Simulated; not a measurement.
# H2O on Al(111), ontop start, 2x2 cell: photoemission fingerprints, part 3 of 4

Wanted: core-level shifts and unfolded surface bands for H2O on Al(111), ontop start, 2x2 cell.

DFT, PBE, plane-wave PAW, default files, scalar-relativistic.

So far, work function, upper face (eV): step 2 (the clean face) 4.02; step 3 (relaxing the atoms) 3.06.

## Step 4: Bands by layer (continued)

A(k,E), middle over k along the path and E. Zero: Fermi level.

Ten even steps from '_' (0.01 eV⁻¹) to '@' (2.00 eV⁻¹), each cell a mean:
```
__::......--==..______________________......__....--==--..__
--::..::::::::____________________..--::..____--====::____--
::__--::::==..______________________....____....____..::----
__::--::----::______________________......__..______--::::__
..::..--==--__..____________________::::__..::______........
::....====______..______________....____..::__..::----::__::
..::--::--________....______....______::::..__::::....--..__
==..::**....__________........__________......________..--++
..--++..__....________________________::--....______..--==..
--====::____..______________________..____........::::::::::
**++--__..____....________________....__..--..::::::::..--##
==++____________....____________::______......::::..__..==--
@@....____..______..::::....::..________..::==______::==::@@
..::__..________________..____________..__....::--++==::**::
..::________..______________________..____..------..::##::__
__..::__..____....________________..______..::::==####..____
____........______..____________..______..____**++::________
____::..__..________..........________..__..--______________
______....__..______________________..____....______________
______::....__..____________________..__..::..______________
________::..__....________________..__....::________________
________......__....__________....____....__________________
```
Columns: k along the path (Å⁻¹) from 0 to 3.47; rows upwards: E (eV) from -7.7 to 2.97.

A(k,E), bottom over k along the path and E. Zero: Fermi level.

Ten even steps from '0' (0.00 eV⁻¹) to '9' (1.88 eV⁻¹), each cell a mean:
```
141125520012222001111211156421
641223201000000012332104544115
404335100110001100121111111355
133353300001211000112120003441
142442120000000001330230001221
212640012100000022002303466302
135230000221001210023115421421
523511000012321000002130000156
155101100000000000023320001441
354300200000000000210121233332
952120021000000002101412223139
451011002100000121002213310263
822002000132223200012141003637
021201100001110000020123576251
020000210000000000200135422520
013010022000000003101132355000
000211001210000220002115410000
002101100022222100020130000000
000121100000000000111210000000
000211110001110001102210000000
000022011000000002012100000000
000012101210000120121000000000
```
Columns: k along the path (Å⁻¹) from 0 to 3.47; rows upwards: E (eV) from -7.7 to 2.97.

Peaks of A(k,E) at the labelled points: for each region the eleven nearest the zero at most, each over 6 % of that point's highest, less those above the energy where the solved bands run out; weight and spread sum the levels within three half widths or 0.3 eV, so near peaks share levels. Peaks of the spectral function, the first 40 of 94 rows:

```tsv
point	weight on	E (eV)	A (1/eV)	weight near the peak	rms spread of levels (eV)
K	total	-3	8.555	2.994	0.038
K	total	-2.06	7.536	2.984	0.068
K	total	-0.64	6.319	1.99	0.012
K	total	0.4	3.161	0.956	0
K	total	1.32	0.72	0.185	0.089
K	total	2.06	7.832	2.757	0.037
K	top	-6.56	0.346	0.106	0
K	top	-5.6	0.37	0.114	0
K	top	-3.68	0.128	0.04	0.092
K	top	-2.98	0.431	0.136	0.03
K	top	-2.06	1.415	0.493	0.052
K	top	-1.3	0.182	0.041	0.112
K	top	-0.66	1.722	0.539	0.009
K	top	0.4	0.743	0.224	0
K	top	1.32	0.246	0.077	0.101
K	top	2.06	1.976	0.694	0.036
K	middle	-3	4.71	1.658	0.038
K	middle	-2.06	2.499	1.048	0.07
K	middle	-0.66	2.07	0.651	0.012
K	middle	0.4	1.084	0.329	0
K	middle	2.06	2.139	0.742	0.035
K	bottom	-3	3.419	1.198	0.038
K	bottom	-2.06	3.619	1.441	0.069
K	bottom	-0.64	2.569	0.799	0.01
K	bottom	0.4	1.332	0.403	0
K	bottom	1.32	0.332	0.08	0.073
K	bottom	2.06	3.715	1.321	0.038
Γ	total	-6.38	1.792	0.55	0
Γ	total	-5.54	2.251	0.7	0
Γ	total	-3.32	2.972	0.935	0
Γ	total	-0.62	2.886	0.9	0
Γ	total	0.2	0.283	0.071	0.043
Γ	total	1.4	2.91	0.906	0
Γ	total	2.42	0.991	0.255	0.016
Γ	total	2.84	2.617	0.762	0
Γ	top	-6.38	0.776	0.239	0
Γ	top	-5.54	0.676	0.209	0
Γ	top	-3.32	0.713	0.223	0
Γ	top	-0.62	0.883	0.275	0
Γ	top	0.2	0.116	0.031	0.052
```

The DOS has structure finer than the step of the table below, so its rows give means over 1 eV, whole bins alone (the curve runs from -25.2 to 3.48 eV). Peaks (eV: height): total -0.3: 8.35, 1.0: 8.87, 2.5: 9.96, 3.3: 11.9; Al 3p -2.8: 5.93, 1.0: 5.99, 2.5: 6.21, 3.3: 6.29; Al 3s -0.4: 2.62, 1.6: 2.36, 2.1: 2.36, 3.3: 2.29; O 2p -10.9: 4.93, -7.9: 2.56, -6.3: 2.10; H 1s -23.3: 1.55, -10.9: 1.95, 1.9: 0.373.

DOS against E, zero at the Fermi level; means over each step; values in states/eV/cell:

```tsv
E (eV)	total	Al 3p	Al 3s	O 2p	H 1s	O 2s
-24	0.0937	0.00204	4.3e-4	0.00284	0.0212	0.0664
-23	1.91	0.0415	0.00880	0.0578	0.431	1.35
-22	0	0	0	0	0	0
-21	0	0	0	0	0	0
-20	0	0	0	0	0	0
-19	0	0	0	0	0	0
-18	0	0	0	0	0	0
-17	0	0	0	0	0	0
-16	0	0	0	0	0	0
-15	0	0	0	0	0	0
-14	0	0	0	0	0	0
-13	0	0	0	0	0	0
-12	0	0	0	5.1e-6	2.0e-6	0
-11	2.38	0.121	0.278	1.39	0.551	1.2e-5
-10	1.53	0.742	0.780	0.00628	3.7e-4	8.6e-5
-9	2.48	1.44	0.988	0.0366	0.00145	6.3e-4
-8	4.97	2.12	1.27	1.33	0.105	0.112
-7	4.17	2.36	1.25	0.473	0.0211	0.0530
-6	5.31	2.69	1.42	1.12	0.00355	0.0337
-5	5.34	3.15	1.84	0.294	0.00191	0.00256
-4	5.36	3.53	1.67	0.0898	0.00172	0.00297
-3	6.31	4.57	1.57	0.0625	0.00374	0.00751
-2	6.01	4.48	1.36	0.0402	0.00392	0.00720
-1	6.34	4.11	1.97	0.0297	0.0100	0.00789
0	7.60	4.98	2.15	0.0330	0.0498	0.0239
1	7.62	4.91	2.02	0.0341	0.0759	0.0245
2	9.01	5.29	2.15	0.0689	0.330	0.0652
```

Sums over each group's atoms; a table of it gives point samples, which can step over narrow peaks. Table of DOS of the group by E, zero at the Fermi level; 7 of 11 lines; values in states/eV:

```tsv
E (eV)	layer 1: Al 3p	layer 3: Al 3p	layer 2: Al 3p	other layers: Al 3p	adsorbate: O 2p	other layers: Al 3s	layer 1: Al 3s
-24	0	0	0	0	0	0	0
-23	0.0156	4.6e-6	1.7e-4	0	0.0220	0	0.00333
-22	0	0	0	0	0	0	0
-21	0	0	0	0	0	0	0
-20	0	0	0	0	0	0	0
-19	0	0	0	0	0	0	0
-18	0	0	0	0	0	0	0
-17	0	0	0	0	0	0	0
-16	0	0	0	0	0	0	0
-15	0	0	0	0	0	0	0
-14	0	0	0	0	0	0	0
-13	0	0	0	0	0	0	0
-12	0	0	0	0	0	0	0
-11	0.0611	0.00331	0.00440	0.00559	3.96	0.0106	0.0200
-10	0.107	0.216	0.214	0.113	0.00320	0.0813	0.0799
-9	0.254	0.432	0.439	0.248	0.0303	0.214	0.244
-8	0.540	0.661	0.567	0.344	2.05	0.365	0.518
-7	0.524	0.816	0.795	0.508	0.353	0.375	0.371
-6	0.542	0.654	0.687	0.553	0.981	0.373	0.275
-5	0.722	0.708	0.706	0.756	0.260	0.496	0.464
-4	0.726	0.763	0.750	0.744	0.0854	0.376	0.354
-3	1.27	1.23	1.22	1.21	0.0593	0.420	0.398
-2	1.34	1.13	1.13	1.32	0.0359	0.310	0.296
-1	1.33	1.29	1.28	1.31	0.0322	0.666	0.626
0	1.33	0.944	0.935	1.30	0.0299	0.473	0.462
1	1.59	1.27	1.32	1.65	0.0333	0.607	0.520
2	1.39	0.968	0.993	1.56	0.0711	0.538	0.580
3	1.29	1.15	1.13	1.48	0.0614	0.501	0.495
```

This run's widths, added to any smearing of the DOS itself: Gaussian 0.3 eV, Lorentzian 0.1 eV plus 0.05 an eV of depth. The intensity by binding energy, zero at the Fermi level; values in % of the maximum within 13 eV:

```tsv
binding energy (eV)	21.2 eV	40.8 eV	1486.7 eV	5414.7 eV	9251.7 eV
0	7.17	8.07	49.2	48.4	48.3
2	9.51	13.1	68.1	64.6	64.1
4	13.9	17.1	71.8	71.7	71.8
6	62.6	74.5	67.8	63.9	63.4
8	78.8	89.5	70.0	63.0	61.7
10	18.4	17.5	30.3	31.1	31.3
12	-	10.8	3.70	3.17	3.10
14	-	1.74	1.46	1.25	1.21
16	-	0.866	1.27	1.01	0.943
18	-	0.714	1.73	1.28	1.15
20	-	1.06	3.78	2.67	2.35
22	-	4.66	20.0	13.8	12.0
24	-	10.4	45.4	31.3	27.2
```

Maxima picked by a test of local sharpness, so broad peaks and shoulders can be missing; peaks within 0.45 eV of a curve's cut are left out. Valence peaks, by row:

```tsv
photon energy (eV)	binding energy (eV)	height (% of the maximum within 13 eV)	main shell	its share (%)
21.2	7.8	87.92	O 2p	86.66
21.2	6.25	73.91	O 2p	91.8
21.2	0.35	13.37	Al 3s	51.91
40.8	23.3	21.17	O 2s	72.85
40.8	10.95	90.17	O 2p	90.43
40.8	7.8	100	O 2p	89.81
40.8	6.25	87.92	O 2p	90.94
40.8	2.85	15.85	Al 3p	36.54
40.8	1	14.02	Al 3s	38.97
40.8	0.35	15.08	Al 3s	38.33
1487	23.3	93.11	O 2s	99.32
1487	7.75	74.94	Al 3s	63.01
1487	6.3	71.71	Al 3s	73.2
1487	5.3	77.49	Al 3s	85.13
1487	4.65	77.05	Al 3s	85.78
1487	3.7	75.1	Al 3s	84.24
1487	2.8	77.37	Al 3s	80.18
1487	0.95	91.91	Al 3s	84.59
1487	0.4	100	Al 3s	84.41
5415	23.3	64.14	O 2s	99.36
5415	7.7	66.37	Al 3s	80.04
5415	6.3	66.36	Al 3s	89.22
5415	5.25	77.64	Al 3s	96.01
5415	4.65	77.44	Al 3s	96.22
5415	3.75	74.56	Al 3s	95.78
5415	2.8	74.14	Al 3s	94.25
5415	0.95	91.51	Al 3s	95.69
5415	0.4	100	Al 3s	95.12
9252	23.3	55.8	O 2s	99.32
9252	7.7	64.73	Al 3s	83.44
9252	6.3	65.61	Al 3s	91.85
9252	5.25	77.79	Al 3s	97.52
9252	4.65	77.6	Al 3s	97.72
9252	3.75	74.55	Al 3s	97.48
9252	2.8	73.7	Al 3s	96.47
9252	0.95	91.51	Al 3s	97.38
9252	0.4	100	Al 3s	96.79
```

The planar mean, electrostatic potential oscillates, so the rows of the table below give means over windows of 2.52 Å about each position, cut where the curve ends. Its maxima inside the range that stand out by 2 % of the span (Å: eV): 1.4: 4.04, 8.7: -0.562, 11.0: -0.670, 13.3: -0.452, 16.1: 2.22. Its minima: 7.5: -7.30, 9.8: -7.45, 12.1: -7.45, 14.6: -7.28, 16.9: -1.45.

From the Fermi level. Table of planar mean, electrostatic potential by z; means over each step:

```tsv
z (Å)	planar mean, electrostatic potential (eV)
1.26	3.93
3.78	4.03
6.30	-0.507
8.82	-4.85
11.34	-4.91
13.86	-4.61
16.38	0.248
18.90	2.97
21.42	3.05
23.94	3.20
```

The intensity has structure finer than the step of the table below, so its rows give means over 1 eV, whole bins alone (the curve runs from -25.2 to 1.38 eV). Peaks (eV: height): O K -10.9: 89.2, -7.8: 99.8, -6.2: 88.9; O K, E along x -10.9: 262; O K, E along y -7.8: 218; O K, E along z -7.9: 78.3, -6.2: 190; Al K-beta -2.7: 100.0.

Shapes are the site's partial DOS without matrix elements, which overweights lines from ligand s bands. Table of intensity by emission energy less the core level's binding energy, zero at the Fermi level; means over each step; 7 of 9 lines; values in % of the unpolarised maximum:

```tsv
emission energy less the core level's binding energy (eV)	O K	O K, E along x	O K, E along y	O K, E along z	Al K-beta	Al K-beta, E along x	Al K-beta, E along y
-24	1.37	0.227	3.76	0.119	0.431	0.246	0.249
-23	1.99	0.267	5.57	0.138	0.545	0.285	0.290
-22	0.764	0.315	1.84	0.143	0.375	0.285	0.287
-21	0.434	0.380	0.763	0.159	0.336	0.311	0.312
-20	0.383	0.469	0.497	0.183	0.358	0.354	0.354
-19	0.408	0.593	0.419	0.213	0.404	0.410	0.410
-18	0.479	0.773	0.412	0.253	0.470	0.484	0.483
-17	0.601	1.05	0.447	0.305	0.561	0.582	0.581
-16	0.802	1.51	0.520	0.375	0.688	0.717	0.715
-15	1.16	2.36	0.640	0.473	0.872	0.911	0.908
-14	1.88	4.20	0.833	0.617	1.16	1.21	1.21
-13	3.85	9.55	1.16	0.844	1.66	1.75	1.73
-12	14.6	40.9	1.75	1.24	2.80	2.98	2.88
-11	67.7	198	3.07	2.12	6.95	7.44	7.06
-10	21.0	51.7	6.58	4.77	17.5	18.3	18.3
-9	17.6	10.9	26.2	15.8	30.5	31.9	32.2
-8	76.7	4.89	163	62.6	42.8	43.7	44.4
-7	59.4	2.94	102	73.2	51.2	53.9	54.6
-6	71.3	2.04	56.0	156	58.1	62.5	62.8
-5	28.0	1.66	15.7	66.8	66.9	74.5	74.1
-4	11.0	1.41	6.70	24.9	76.6	86.9	86.4
-3	6.78	1.35	4.66	14.3	94.2	97.0	96.6
-2	4.50	1.36	3.46	8.67	94.8	92.8	92.5
-1	3.27	1.37	2.64	5.78	88.8	81.2	81.0
0	1.90	0.895	1.91	2.73	52.8	45.8	45.8
```

The spectra weight each projected shell by its atomic cross section (Dirac–Hartree–Slater) and angular factor, for linear light with the analyser at 0° from the polarisation. Broadening, on top of any smearing of the DOS itself: a Gaussian of 0.3 eV and a Lorentzian of 0.1 eV plus 0.05 times the binding energy (full widths), Fermi edge at 300 K. Each atom is damped by exp[−depth/(λ cos θ)], θ = 0° from the normal, λ from the universal curve. Curves are cut 10 eV under the photon energy, above any shell that the free atom's threshold puts out of reach, or at the lower edge of the window: 11.2 eV at 21.2 eV, 25.2 eV at 40.8 eV, 25.2 eV at 1486.7 eV, 25.2 eV at 5414.7 eV and 25.2 eV at 9251.7 eV. Dipole terms alone, which is rough above 3 keV; no background, satellites or final-state effects.

How the area divides among the shells (%):

```tsv
shell	21.2 eV	40.8 eV	1486.7 eV	5414.7 eV	9251.7 eV
H 1s	12.2	3.9	0.1	0.0	0.0
O 2s	0.0	7.7	23.8	17.9	16.0
O 2p	72.5	71.9	2.5	0.4	0.2
Al 3s	12.4	8.7	64.0	79.0	82.4
Al 3p	2.9	7.9	9.7	2.6	1.4
```

Regions along c: top from 14.0 to 20.9 Å, middle from 10.4 to 14.0 Å, bottom from 3.5 to 10.4 Å.

States with weight above 0.08 nearest the zero at K of the zone, within the window kept, -8.0 to 3.0 eV (levels that the program groups as degenerate share a row):

```tsv
E (eV)	weight, total	weight, top	weight, middle	weight, bottom
-2.08	1.00	0.11	0.23	0.66
-2.07	0.99	0.30	0.38	0.31
-1.93	0.99	0.08	0.44	0.48
-0.66	0.99	0.44	0.38	0.17
-0.64	1.00	0.10	0.27	0.63
0.41	0.96	0.22	0.33	0.40
1.32	0.14	0.05	0.02	0.07
2.01	0.85	0.26	0.18	0.41
2.07	0.92	0.27	0.29	0.36
2.10	0.99	0.16	0.27	0.56
```

States with weight above 0.08 nearest the zero at Γ of the zone, within the window kept, -8.0 to 3.0 eV (levels that the program groups as degenerate share a row):

```tsv
E (eV)	weight, total	weight, top	weight, middle	weight, bottom
-7.69	0.34	0.19	0.07	0.08
-6.38	0.55	0.24	0.12	0.19
-5.55	0.70	0.21	0.16	0.33
-3.33	0.94	0.22	0.31	0.40
-0.62	0.90	0.28	0.23	0.40
1.41	0.91	0.51	0.12	0.27
2.42	0.11	0.08	0.00	0.01
2.84	0.76	0.30	0.09	0.25
```

States with weight above 0.08 nearest the zero at M of the zone, within the window kept, -8.0 to 3.0 eV (levels that the program groups as degenerate share a row):

```tsv
E (eV)	weight, total	weight, top	weight, middle	weight, bottom
-1.98	0.15	0.04	0.05	0.06
-1.97	0.53	0.14	0.17	0.22
-1.82	0.31	0.07	0.11	0.13
-0.15	0.45	0.15	0.09	0.21
-0.14	0.20	0.07	0.04	0.09
0.05	0.51	0.11	0.15	0.24
0.08	0.10	0.02	0.03	0.05
0.10	0.38	0.08	0.10	0.20
0.20	0.33	0.09	0.09	0.16
1.95	0.46	0.12	0.15	0.20
```

The largest force component on a free atom is 0.054 eV/Å, a little over the usual target of 0.03 eV/Å. At the Fermi level the DOS is 6.64 states/eV a cell, and on the broadened curves Al 3p holds 66 % of the total there.

## Step 5: Z+1 stand-in on atom 4

System of this step: Al15SiH2O. The cell holds 19 atoms: 2 H, 1 O, 1 Si and 15 Al. Its edges and angles: a = 5.713 Å, b = 5.713 Å, c = 24.497 Å, α = 90.0°, β = 90.0°, γ = 60.0°. It derives from Al. Regions: ad, 3 atoms (2 H and 1 O); L1, 4 atoms (1 Si and 3 Al); L2, 4 atoms (4 Al); L3, 4 atoms (4 Al); rest, 4 atoms (4 Al). Vacuum lies along c.

An atom with a screened core hole acts much like the next element, so total energies with that element on different sites give core-level shifts.

Input file input.yaml:

```yaml
crystal:
  lattice:
    - [5.713422792, 0.0, 0.0]
    - [2.856711396, 4.9479692804, 0.0]
    - [0.0, 0.0, 24.4974852626]
  atoms:
    - { symbol: H, position: [0.0648319772, 0.1458315319, 0.6915082535] }
    - { symbol: H, position: [0.7894382483, 0.1527040792, 0.6914311589] }
    - { symbol: O, position: [-0.0155282817, 0.0301104741, 0.6867788275] }
    - { symbol: Si, position: [0.0022881736, -0.0047389143, 0.5967259257] }
    - { symbol: Al, position: [0.4983465785, 0.0034686191, 0.590567748] }
    - { symbol: Al, position: [-6.45162e-05, 0.5008471127, 0.5900081046] }
    - { symbol: Al, position: [0.4993052117, 0.500877902, 0.5900485152] }
    - { symbol: Al, position: [0.8349933863, 0.330023875, 0.4959682563] }
    - { symbol: Al, position: [0.3332958831, 0.33352886, 0.4955197289] }
    - { symbol: Al, position: [0.8338248599, 0.8344440347, 0.4954704689] }
    - { symbol: Al, position: [0.3317548241, 0.8344500865, 0.495492134] }
    - { symbol: Al, position: [0.166666667, 0.166666667, 0.401367527] }
    - { symbol: Al, position: [0.666666667, 0.166666667, 0.401367527] }
    - { symbol: Al, position: [0.166666667, 0.666666667, 0.401367527] }
    - { symbol: Al, position: [0.666666667, 0.666666667, 0.401367527] }
    - { symbol: Al, position: [0.0, 0.0, 0.306153873] }
    - { symbol: Al, position: [0.5, 0.0, 0.306153873] }
    - { symbol: Al, position: [0.0, 0.5, 0.306153873] }
    - { symbol: Al, position: [0.5, 0.5, 0.306153873] }
kpoints:
  mp_grid: { grid: [12, 12, 1] }
scf:
  occupations: { method: fermi_dirac, width: 0.05 }
  n_extra_bands: 17
hamiltonian:
  xc: pbe
  pseudopotentials: { kind: paw }
output:
  forces: true
  write_potential: true
  volumetric_format: []
efield:
  axis: 3
  dipole_correction: true
```

Run with:

```sh
dft run input.yaml --threads 4 --pin off --max-ram 12288MiB --backend cpu --events-out ev --progress --plain --runs-dir out
```

Numbers of over 12 decimals in the logs are rounded to 6 here.

The program printed:

```text
[...]
Crystal: 19 atoms, lattice volume = 692.540 Å³
Basis set: ecut = 420 eV, 13593 PW (Γ), exchange–correlation on 80×80×360 points (8 copies of the dense FFT grid, shifted against one another)
Bands: 46, of which v1, the nominal top of the filled ones, is band 29 counted from 1 (28 counted from 0)
Symmetry: 1 space group operations
[...]
k-points: 74 of 144 (time reversal used)
[...]
SCF iter   1: F=—  HF=-9293.996925 eV  |F-HF|=—  |Δ(HF+E_count)|=         —  Δρ=1.73e-3  dr2=1.49e-1  ethr=1.77e-3  p=0.097 e·Å  D=2.54e-2 V/Å  ΔV_dip=-0.62 eV  dr2_dipole=3.59e-2  V_vac-E_F(+/−)=3.28/3.91 eV  ⟨swp⟩=11.0  Hψ=21606  notcnv=0  defer=167
[...]
SCF iter   7: F=-9293.987416 eV  HF=-9293.987416 eV  |F-HF|=1.35e-8  |Δ(HF+E_count)|=   2.05e-7  Δρ=1.48e-6  dr2=4.37e-8  ethr=1.75e-10  p=0.146 e·Å  D=3.81e-2 V/Å  ΔV_dip=-0.93 eV  dr2_dipole=5.79e-9  V_vac-E_F(+/−)=3.11/4.05 eV  ⟨swp⟩=40.8  Hψ=37389  notcnv=0
SCF 1 converged in 7 iterations: F = -9293.987416 eV  dr2 = 4.37e-8
[...]
SCF converged after 7 iterations
Free energy (F): -9293.987416 eV
[...]
Internal energy: -9293.927210 eV  (E = F + TS)
E sigma→0 (E₀):  -9293.957313 eV
Entropy (-TS):   -0.060206 eV (-3.169 meV/atom)
Fermi energy:    1.126112 eV
Dipole field:    D = 0.038050 V/Å  (p = 0.145624 e·Å, saw-weighted, corrected)
Work function:   Φ+ = 3.1157 eV   Φ− = 4.0478 eV
[...]
--- Forces (eV/Å), atoms counted from 1 ---
  atom   1  H      0.01585103     0.00245374     0.00237818
  atom   2  H     -0.02019812     0.00603915    -0.00071610
  atom   3  O      0.00824412     0.01831571     0.55684786
  atom   4  Si    -0.00268983    -0.08998518    -0.78561336
  atom   5  Al    -0.00092169    -0.01019297     0.08533353
  atom   6  Al     0.00344790     0.04241456     0.08893494
  atom   7  Al    -0.00427166     0.04499284     0.08875267
  atom   8  Al     0.00040075    -0.04821712     0.04990748
  atom   9  Al    -0.00050168    -0.00256450     0.01867312
  atom  10  Al     0.04281497     0.02049627     0.06419714
  atom  11  Al    -0.04252690     0.02078636     0.06535806
  atom  12  Al    -0.00871589     0.00651263    -0.00317433
  atom  13  Al     0.00892910     0.00636613    -0.00428891
  atom  14  Al     0.00007055    -0.00439604    -0.01511475
  atom  15  Al    -0.00002246    -0.01412327     0.02495820
  atom  16  Al    -0.00066760    -0.00493488    -0.08862803
  atom  17  Al     0.00071396    -0.01739269    -0.04087238
  atom  18  Al    -0.00527893     0.01205147    -0.05380208
  atom  19  Al     0.00532087     0.01139478    -0.05314736
  max |Σ_I F_I| component: 1.70e-5 eV/Å
--- Band table (eV; the first three rows and the last of 74) ---
  k-point 0: bands = [... 25 lower, -0.8825, -0.8774, 0.4466, 0.7896, 0.9464, 0.9619, 1.0016, 1.0360, ... 13 higher]
  k-point 1: bands = [... 25 lower, -0.6373, -0.3117, 0.1673, 0.4750, 0.5753, 0.6418, 1.4571, 1.4780, ... 13 higher]
  k-point 2: bands = [... 25 lower, -0.2718, -0.1806, 0.2784, 0.3142, 0.6703, 0.7968, 1.5893, 2.0031, ... 13 higher]
  k-point 73: bands = [... 25 lower, 0.5571, 1.0225, 1.3304, 1.4130, 1.5936, 1.8206, 1.8643, 1.9748, ... 13 higher]
```

Wall time 65 s (4 threads of Intel Xeon Platinum 8375C at 2.90GHz (Ice Lake), shared host); peak memory 2.4 GiB; 4.3 min of CPU time.

This run has no spin polarisation although its electron count is odd.

This step gave:

```
free energy             : -9293.9874 eV
energy at zero smearing : -9293.9573 eV
smearing term TS        : 0.06021 eV
Fermi energy            : 1.126 eV
```

(Part 3 of 4 ends here.)

[Logs are printed without paths, hosts, clocks, repeated set-up lines and the standing remarks that a program may print on its own settings, such as how far it seeks lower states.]

[Hosts, paths, dates, database ids (printed as entryN), source tags and the programs' standing remarks are cut or masked in the printed files.]

[Maps of the electrostatic potential energy from the program leave out the sawtooth potential of an applied field or a dipole correction, so their vacuum need not be flat; work functions include it.]
